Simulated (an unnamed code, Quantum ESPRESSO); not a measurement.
# 2H-CrOSe, 1 layer: simulated STM images, part 2 of 4

Wanted: constant-height and constant-current maps of 2H-CrOSe, 1 layer.

Quantum ESPRESSO 7.5; plane-wave DFT, PBE, GBRV ultrasoft pseudopotentials; geometry and cross-check by the unnamed code with PAW datasets.

So far. Step 2 (Relaxation with the unnamed code): The relaxation lowers the energy by 9 meV an atom.

**3. SCF with pw.x**

The faces differ, yet the run goes without a dipole correction: the window maps sit close to the surface, but its vacuum levels are no clean work functions.

Level of this step: plane-wave DFT, PBE, GBRV ultrasoft pseudopotentials (Quantum ESPRESSO 7.5).

scf.in

```
&control
  prefix = 'scf'
  outdir = './out'
  pseudo_dir = './pseudo'
  calculation = 'scf'
  tprnfor = .true.
/
&system
  ibrav = 0
  nat = 3
  ntyp = 3
  ecutwfc = 40
  ecutrho = 200
  occupations = 'smearing'
  smearing = 'gaussian'
  degauss = 0.01
/
&electrons
  conv_thr = 1e-07
  mixing_beta = 0.4
  electron_maxstep = 120
  mixing_mode = 'local-TF'
/
ATOMIC_SPECIES
  Se  78.9710  se_pbe_v1.uspp.F.UPF
  Cr  51.9961  cr_pbe_v1.5.uspp.F.UPF
  O   15.9990  o_pbe_v1.2.uspp.F.UPF
CELL_PARAMETERS angstrom
  2.92678199997747 0.00000000000000 0.00000000000000
  -1.46339099998873 2.53466756331951 0.00000000000000
  0.00000000000000 0.00000000000000 18.73747563740000
ATOMIC_POSITIONS crystal
  Se  0.333333333333 0.666666666667 0.428757587699
  Cr  -0.000000000000 -0.000000000000 0.520981749613
  O   0.333333333333 0.666666666667 0.573432072488
K_POINTS automatic
  12 12 1 0 0 0
```

Run with:

```console
OMP_NUM_THREADS=1 mpirun -n 2 pw.x -nk 2 -in scf.in > scf.out
```

The log of the run:

```text
Program PWSCF v.7.5 starts
[citation notice left out]

     Parallel version (MPI & OpenMP), running on       2 processor cores
     Number of MPI processes:                 2
     Threads/MPI process:                     1

     MPI processes distributed on     1 nodes
[...]
Current dimensions of program PWSCF are:
     Max number of different atomic species (ntypx) = 10
     Max number of k-points (npk) =  40000
     Max angular momentum in pseudopotentials (lmaxx) =  4
     Message from routine setup:
     using ibrav=0 with symmetry is DISCOURAGED, use correct ibrav instead

     K-points division:     npool     =       2
     Subspace diagonalization in iterative solution of the eigenvalue problem:
     a serial algorithm will be used

     G-vector sticks info
     --------------------
     sticks:   dense  smooth     PW     G-vecs:    dense   smooth      PW
     Sum         421     337    109                44847    32015    5647

     Using Slab Decomposition

     bravais-lattice index     =            0
     lattice parameter (alat)  =       5.5308  a.u.
     unit-cell volume          =     938.0350 (a.u.)^3
     number of atoms/cell      =            3
     number of atomic types    =            3
     number of electrons       =        26.00
     number of Kohn-Sham states=           17
     kinetic-energy cutoff     =      40.0000  Ry
     charge density cutoff     =     200.0000  Ry
     scf convergence threshold =      1.0E-07
     mixing beta               =       0.4000
     number of iterations used =            8  local-TF  mixing
     Exchange-correlation= SLA  PW   PBE  PBE
                           (   1   4   3   4   0   0   0)

     celldm(1)=   5.530816  celldm(2)=   0.000000  celldm(3)=   0.000000
     celldm(4)=   0.000000  celldm(5)=   0.000000  celldm(6)=   0.000000

     crystal axes: (cart. coord. in units of alat)
               a(1) = (   1.000000   0.000000   0.000000 )
               a(2) = (  -0.500000   0.866025   0.000000 )
               a(3) = (   0.000000   0.000000   6.402074 )

     reciprocal axes: (cart. coord. in units 2 pi/alat)
               b(1) = (  1.000000  0.577350 -0.000000 )
               b(2) = (  0.000000  1.154701  0.000000 )
               b(3) = (  0.000000 -0.000000  0.156199 )

     PseudoPot. # 1 for Se read from file:
     ./pseudo/se_pbe_v1.uspp.F.UPF
     Pseudo is Ultrasoft + core correction, Zval =  6.0
     Generated by new atomic code, or converted to UPF format
     Using radial grid of  877 points,  6 beta functions with:
                l(1) =   0
                l(2) =   0
                l(3) =   1
                l(4) =   1
                l(5) =   2
                l(6) =   2
     Q(r) pseudized with  8 coefficients,  rinner =    1.300   1.300   1.300
                                                       1.300   1.300

     PseudoPot. # 2 for Cr read from file:
     ./pseudo/cr_pbe_v1.5.uspp.F.UPF
     Pseudo is Ultrasoft + core correction, Zval = 14.0
     Generated by new atomic code, or converted to UPF format
     Using radial grid of  857 points,  6 beta functions with:
                l(1) =   0
                l(2) =   0
                l(3) =   1
                l(4) =   1
                l(5) =   2
                l(6) =   2
     Q(r) pseudized with  8 coefficients,  rinner =    0.950   0.950   0.950
                                                       0.950   0.950

     PseudoPot. # 3 for O  read from file:
     ./pseudo/o_pbe_v1.2.uspp.F.UPF
     Pseudo is Ultrasoft + core correction, Zval =  6.0
     Generated by new atomic code, or converted to UPF format
     Using radial grid of  737 points,  5 beta functions with:
                l(1) =   0
                l(2) =   0
                l(3) =   1
                l(4) =   1
                l(5) =   2
     Q(r) pseudized with  8 coefficients,  rinner =    0.900   0.900   0.900
                                                       0.900   0.900

     atomic species   valence    mass     pseudopotential
     Se                6.00    78.97100     Se( 1.00)
     Cr               14.00    51.99610     Cr( 1.00)
     O                 6.00    15.99900     O ( 1.00)

      6 Sym. Ops. (no inversion) found

   Cartesian axes

     site n.     atom                  positions (alat units)
         1        Se     tau(   1) = (  -0.0000000   0.5773503   2.7449379  )
         2        Cr     tau(   2) = (   0.0000000   0.0000000   3.3353638  )
         3        O      tau(   3) = (  -0.0000000   0.5773503   3.6711547  )

     number of k points=    19  Gaussian smearing, width (Ry)=  0.0100
                       cart. coord. in units 2pi/alat
        k(    1) = (   0.0000000   0.0000000   0.0000000), wk =   0.0138889
        k(    2) = (   0.0000000   0.0962250   0.0000000), wk =   0.0833333
        k(    3) = (   0.0000000   0.1924501   0.0000000), wk =   0.0833333
        k(    4) = (   0.0000000   0.2886751   0.0000000), wk =   0.0833333
        k(    5) = (   0.0000000   0.3849002   0.0000000), wk =   0.0833333
        k(    6) = (   0.0000000   0.4811252   0.0000000), wk =   0.0833333
        k(    7) = (   0.0000000  -0.5773503   0.0000000), wk =   0.0416667
        k(    8) = (   0.0833333   0.1443376   0.0000000), wk =   0.0833333
        k(    9) = (   0.0833333   0.2405626   0.0000000), wk =   0.1666667
        k(   10) = (   0.0833333   0.3367877   0.0000000), wk =   0.1666667
[...]
k(   19) = (   0.3333333   0.5773503   0.0000000), wk =   0.0277778

     Dense  grid:    44847 G-vectors     FFT dimensions: (  25,  25, 160)

     Smooth grid:    32015 G-vectors     FFT dimensions: (  24,  24, 144)

     Check: negative core charge=   -0.000002

     Initial potential from superposition of free atoms

     starting charge      24.9999, renormalised to      26.0000

     negative rho (up, down):  1.854E-03 0.000E+00
     Starting wfcs are   18 randomized atomic wfcs

     Self-consistent Calculation

     iteration #  1     ecut=    40.00 Ry     beta= 0.40
     Davidson diagonalization with overlap
     ethr =  1.00E-02,  avg # of iterations =  2.7

     negative rho (up, down):  2.513E-03 0.000E+00

     total energy              =    -251.48703446 Ry
     estimated scf accuracy    <       1.22627058 Ry

     iteration #  2     ecut=    40.00 Ry     beta= 0.40
[...]
negative rho (up, down):  3.437E-03 0.000E+00

[...]
total energy              =    -251.49932988 Ry
     estimated scf accuracy    <       0.73357579 Ry

     iteration #  3     ecut=    40.00 Ry     beta= 0.40
[...]
negative rho (up, down):  8.016E-03 0.000E+00

[...]
total energy              =    -251.41921447 Ry
     estimated scf accuracy    <       0.44725890 Ry

     iteration #  4     ecut=    40.00 Ry     beta= 0.40
[...]
negative rho (up, down):  9.552E-03 0.000E+00

[...]
total energy              =    -251.45040201 Ry
     estimated scf accuracy    <       0.04113253 Ry

     iteration #  5     ecut=    40.00 Ry     beta= 0.40
[...]
negative rho (up, down):  1.075E-02 0.000E+00

[...]
total energy              =    -251.44927380 Ry
     estimated scf accuracy    <       0.01428601 Ry

     iteration #  6     ecut=    40.00 Ry     beta= 0.40
[...]
negative rho (up, down):  1.076E-02 0.000E+00

[...]
total energy              =    -251.45207416 Ry
     estimated scf accuracy    <       0.02344929 Ry

     iteration #  7     ecut=    40.00 Ry     beta= 0.40
[...]
negative rho (up, down):  7.075E-03 0.000E+00

[...]
total energy              =    -251.44775641 Ry
     estimated scf accuracy    <       0.01587567 Ry

     iteration #  8     ecut=    40.00 Ry     beta= 0.40
[...]
negative rho (up, down):  6.184E-03 0.000E+00

[...]
total energy              =    -251.44999639 Ry
     estimated scf accuracy    <       0.00617872 Ry

     iteration #  9     ecut=    40.00 Ry     beta= 0.40
[...]
negative rho (up, down):  2.404E-03 0.000E+00

[...]
total energy              =    -251.44925962 Ry
     estimated scf accuracy    <       0.00277215 Ry

     iteration # 10     ecut=    40.00 Ry     beta= 0.40
[...]
negative rho (up, down):  2.008E-03 0.000E+00

[...]
total energy              =    -251.44959114 Ry
     estimated scf accuracy    <       0.00076958 Ry

     iteration # 11     ecut=    40.00 Ry     beta= 0.40
[...]
negative rho (up, down):  2.418E-03 0.000E+00

[...]
total energy              =    -251.44960889 Ry
     estimated scf accuracy    <       0.00025097 Ry

     iteration # 12     ecut=    40.00 Ry     beta= 0.40
[...]
negative rho (up, down):  2.635E-03 0.000E+00

[...]
total energy              =    -251.44963708 Ry
     estimated scf accuracy    <       0.00015553 Ry

     iteration # 13     ecut=    40.00 Ry     beta= 0.40
[...]
negative rho (up, down):  3.167E-03 0.000E+00

[...]
total energy              =    -251.44966671 Ry
     estimated scf accuracy    <       0.00006861 Ry

     iteration # 14     ecut=    40.00 Ry     beta= 0.40
[...]
negative rho (up, down):  3.058E-03 0.000E+00

[...]
total energy              =    -251.44967328 Ry
     estimated scf accuracy    <       0.00001815 Ry

     iteration # 15     ecut=    40.00 Ry     beta= 0.40
[...]
negative rho (up, down):  2.708E-03 0.000E+00

[...]
total energy              =    -251.44967444 Ry
     estimated scf accuracy    <       0.00000586 Ry

     iteration # 16     ecut=    40.00 Ry     beta= 0.40
[...]
negative rho (up, down):  2.754E-03 0.000E+00

[...]
total energy              =    -251.44967549 Ry
     estimated scf accuracy    <       0.00000048 Ry

     iteration # 17     ecut=    40.00 Ry     beta= 0.40
[...]
negative rho (up, down):  2.717E-03 0.000E+00

[...]
total energy              =    -251.44967559 Ry
     estimated scf accuracy    <       0.00000010 Ry

     iteration # 18     ecut=    40.00 Ry     beta= 0.40
[...]
negative rho (up, down):  2.693E-03 0.000E+00

[...]
End of self-consistent calculation

          k = 0.0000 0.0000 0.0000 (  4055 PWs)   bands (ev):

   -73.0444 -44.4436 -44.2682 -44.2682 -19.6572 -16.7199  -7.1777  -5.1226
    -5.1226  -4.3159  -1.7832  -1.7832  -0.1696   1.1739   1.1739   2.6119
     2.6119

          k = 0.0000 0.0962 0.0000 (  4065 PWs)   bands (ev):

   -73.0428 -44.4410 -44.2824 -44.2713 -19.6098 -16.6002  -7.0789  -5.2906
    -5.0911  -4.1784  -1.9851  -1.8581  -0.2761   1.1068   1.1993   1.9092
     2.4499

          k = 0.0000 0.1925 0.0000 (  4035 PWs)   bands (ev):

   -73.0382 -44.4340 -44.3212 -44.2801 -19.4828 -16.2431  -6.8092  -5.6260
    -5.0174  -3.9099  -2.7357  -2.0177  -0.6316   0.6293   1.1540   1.2284
     2.1652

          k = 0.0000 0.2887 0.0000 (  4022 PWs)   bands (ev):

   -73.0320 -44.4246 -44.3737 -44.2920 -19.3150 -15.6629  -6.5018  -5.9351
    -4.9524  -4.1897  -3.5498  -2.1405  -1.1086   0.1088   0.8663   1.2107
     2.0635

          k = 0.0000 0.3849 0.0000 (  3992 PWs)   bands (ev):

   -73.0258 -44.4287 -44.4121 -44.3039 -19.1536 -14.9161  -6.7085  -6.1404
    -5.2581  -4.9351  -3.3830  -2.1620  -1.3868  -0.0320   0.5069   1.2280
     2.0709

          k = 0.0000 0.4811 0.0000 (  3988 PWs)   bands (ev):

   -73.0212 -44.4653 -44.4066 -44.3125 -19.0394 -14.1710  -7.7306  -6.3595
    -5.2582  -4.9534  -3.2957  -2.1191  -1.3600  -0.0794   0.2596   1.2737
     2.0734

[...]
the Fermi energy is    -0.3941 ev

!    total energy              =    -251.44967559 Ry
     estimated scf accuracy    <       0.00000004 Ry
     smearing contrib. (-TS)   =      -0.00098465 Ry
     internal energy E=F+TS    =    -251.44869094 Ry

     The total energy is F=E-TS. E is the sum of the following terms:
     one-electron contribution =   -1328.43458394 Ry
     hartree contribution      =     665.37486021 Ry
     xc contribution           =     -59.40033218 Ry
     ewald contribution        =     471.01136497 Ry

     convergence has been achieved in  18 iterations

     negative rho (up, down):  2.693E-03 0.000E+00

     Forces acting on atoms (cartesian axes, Ry/au):

     atom    1 type  1   force =     0.00000000   -0.00000000   -0.00066858
     atom    2 type  2   force =     0.00000000   -0.00000000   -0.00060625
     atom    3 type  3   force =     0.00000000    0.00000000    0.00127483

     Total force =     0.001562     Total SCF correction =     0.000762
     SCF correction compared to forces is large: reduce conv_thr to get better values

[...]
=------------------------------------------------------------------------------=
   JOB DONE.
=------------------------------------------------------------------------------=
```

Numbers from this step:

* free energy: -3421.1471 eV
* energy at zero smearing: -3421.1404 eV
* Fermi energy: -0.3941 eV

**4. Potential by pp.x**

The electrostatic potential (plot_num = 11) is written and averaged over planes.

pot.in

```
&inputpp
  prefix = 'scf'
  outdir = './out'
  filplot = 'pot.dat'
  plot_num = 11
/
```

Run with:

```console
OMP_NUM_THREADS=1 mpirun -n 2 pp.x -in pot.in > pot.out
```

The log of the run:

```text
[banner, memory and clock lines left out]
Program POST-PROC v.7.5 starts

          URL

     ./out/scf.save/

     IMPORTANT: XC functional enforced from input :
     Exchange-correlation= PBE
                           (   1   4   3   4   0   0   0)
     Any further DFT definition will be discarded
     Please, verify this is what you really want

     Check: negative core charge=   -0.000002

     negative rho (up, down):  2.693E-03 0.000E+00

     Calling punch_plot, plot_num =  11
     Writing data to file  pot.dat
     Message from routine chdens:
     namelist plot not found or invalid, exiting
```

Read from the output:

| Item | Value |
| --- | --- |
| slope of the potential above | -0.1810 eV/Å |
| upper vacuum line continued to the top atoms, over the Fermi level | 6.614 eV |
| slope of the potential below | -0.1810 eV/Å |
| lower vacuum line continued to the bottom atoms, over the Fermi level | 3.713 eV |

Electrostatic potential energy of an electron; zero at the Fermi level. The potential energy, planar mean by z:

| z (Å) | potential energy, planar mean (eV) |
| --- | --- |
| 0 | 5.17 |
| 1 | 4.99 |
| 2 | 4.81 |
| 3 | 4.62 |
| 4 | 4.44 |
| 5 | 4.26 |
| 6 | 3.94 |
| 7 | 0.806 |
| 8 | -22.8 |
| 9 | -5.62 |
| 10 | -18.2 |
| 11 | -4.18 |
| 12 | 6.12 |
| 13 | 6.20 |
| 14 | 6.02 |
| 15 | 5.84 |
| 16 | 5.66 |
| 17 | 5.48 |
| 18 | 5.30 |

The vacuum slopes by 181 meV/Å, alike on both sides: the field of the images of an uncorrected polar slab, so these levels are no clean work functions.

**5. Denser mesh at fixed density**

An energy window needs more k-points and empty bands than the ground state, and tightly converged tails in the vacuum.

nscf.in, as its differences from the input of step 3:

```diff
@@ -1,7 +1,6 @@
 &control
-  prefix = 'scf'
+  prefix = 'nscf'
   outdir = './out'
   pseudo_dir = './pseudo'
-  calculation = 'scf'
-  tprnfor = .true.
+  calculation = 'nscf'
 /
@@ -16,5 +15,6 @@
   degauss = 0.01
+  nbnd = 20
 /
 &electrons
-  conv_thr = 1e-07
+  conv_thr = 1e-09
   mixing_beta = 0.4
@@ -22,2 +22,3 @@
   mixing_mode = 'local-TF'
+  diago_full_acc = .true.
 /
@@ -36,2 +37,2 @@
 K_POINTS automatic
-  12 12 1 0 0 0
+  24 24 1 0 0 0
```

Run with:

```console
cp -r out/scf.save out/nscf.save
cp out/scf.xml out/nscf.xml
OMP_NUM_THREADS=1 mpirun -n 2 pw.x -nk 1 -in nscf.in > nscf.out
```

The log of the run:

```text
[banner, memory and clock lines left out]
Program PWSCF v.7.5 starts
[citation notice left out]

[...]
Message from routine setup:
[...]
bravais-lattice index     =            0
     lattice parameter (alat)  =       5.5308  a.u.
     unit-cell volume          =     938.0350 (a.u.)^3
     number of atoms/cell      =            3
     number of atomic types    =            3
     number of electrons       =        26.00
     number of Kohn-Sham states=           20
     kinetic-energy cutoff     =      40.0000  Ry
     charge density cutoff     =     200.0000  Ry
     Exchange-correlation= SLA  PW   PBE  PBE
                           (   1   4   3   4   0   0   0)

[...]
PseudoPot. # 1 for Se read from file:
     ./pseudo/se_pbe_v1.uspp.F.UPF
     Pseudo is Ultrasoft + core correction, Zval =  6.0
     Generated by new atomic code, or converted to UPF format
     Using radial grid of  877 points,  6 beta functions with:
                l(1) =   0
                l(2) =   0
                l(3) =   1
                l(4) =   1
                l(5) =   2
                l(6) =   2
     Q(r) pseudized with  8 coefficients,  rinner =    1.300   1.300   1.300
                                                       1.300   1.300

     PseudoPot. # 2 for Cr read from file:
     ./pseudo/cr_pbe_v1.5.uspp.F.UPF
     Pseudo is Ultrasoft + core correction, Zval = 14.0
     Generated by new atomic code, or converted to UPF format
     Using radial grid of  857 points,  6 beta functions with:
                l(1) =   0
                l(2) =   0
                l(3) =   1
                l(4) =   1
                l(5) =   2
                l(6) =   2
     Q(r) pseudized with  8 coefficients,  rinner =    0.950   0.950   0.950
                                                       0.950   0.950

     PseudoPot. # 3 for O  read from file:
     ./pseudo/o_pbe_v1.2.uspp.F.UPF
     Pseudo is Ultrasoft + core correction, Zval =  6.0
     Generated by new atomic code, or converted to UPF format
     Using radial grid of  737 points,  5 beta functions with:
                l(1) =   0
                l(2) =   0
                l(3) =   1
                l(4) =   1
                l(5) =   2
     Q(r) pseudized with  8 coefficients,  rinner =    0.900   0.900   0.900
                                                       0.900   0.900

     atomic species   valence    mass     pseudopotential
     Se                6.00    78.97100     Se( 1.00)
     Cr               14.00    51.99610     Cr( 1.00)
     O                 6.00    15.99900     O ( 1.00)

      6 Sym. Ops. (no inversion) found

[...]
number of k points=    61  Gaussian smearing, width (Ry)=  0.0100
[...]
Dense  grid:    44847 G-vectors     FFT dimensions: (  25,  25, 160)

     Smooth grid:    32015 G-vectors     FFT dimensions: (  24,  24, 144)

     Check: negative core charge=   -0.000002

     The potential is recalculated from file :
     ./out/nscf.save/charge-density

     negative rho (up, down):  2.693E-03 0.000E+00
     Starting wfcs are   18 randomized atomic wfcs +    2 random wfcs

     Band Structure Calculation
     Davidson diagonalization with overlap

     ethr =  3.85E-12,  avg # of iterations = 70.1

     End of band structure calculation

          k = 0.0000 0.0000 0.0000 (  4055 PWs)   bands (ev):

   -73.0446 -44.4438 -44.2682 -44.2682 -19.6583 -16.7191  -7.1776  -5.1234
    -5.1234  -4.3160  -1.7831  -1.7831  -0.1702   1.1734   1.1734   2.6125
     2.6125   3.0564   4.3890   4.7122

          k = 0.0000 0.0481 0.0000 (  4051 PWs)   bands (ev):

   -73.0442 -44.4432 -44.2718 -44.2690 -19.6462 -16.6892  -7.1526  -5.1705
    -5.1152  -4.2771  -1.8310  -1.8030  -0.1953   1.1557   1.1818   2.4033
     2.5683   3.1077   4.4341   4.7608

[...]
the Fermi energy is    -0.3913 ev
     (compare with:    -0.3941 eV, computed in scf)

[...]
```

Numbers from this step:

```
Fermi energy : -0.3913 eV
```

(Continued in part 3 of 4.)

[Logs are printed without paths, hosts, clocks, repeated set-up lines and the standing remarks that a program may print on its own settings, such as how far it seeks lower states.]

[Hosts, paths, dates, database ids (printed as entryN), source tags and the programs' standing remarks are cut or masked in the printed files.]

[Maps of the electrostatic potential energy from the unnamed code leave out the sawtooth potential of an applied field or a dipole correction, so their vacuum need not be flat; planar profiles and work functions include it.]
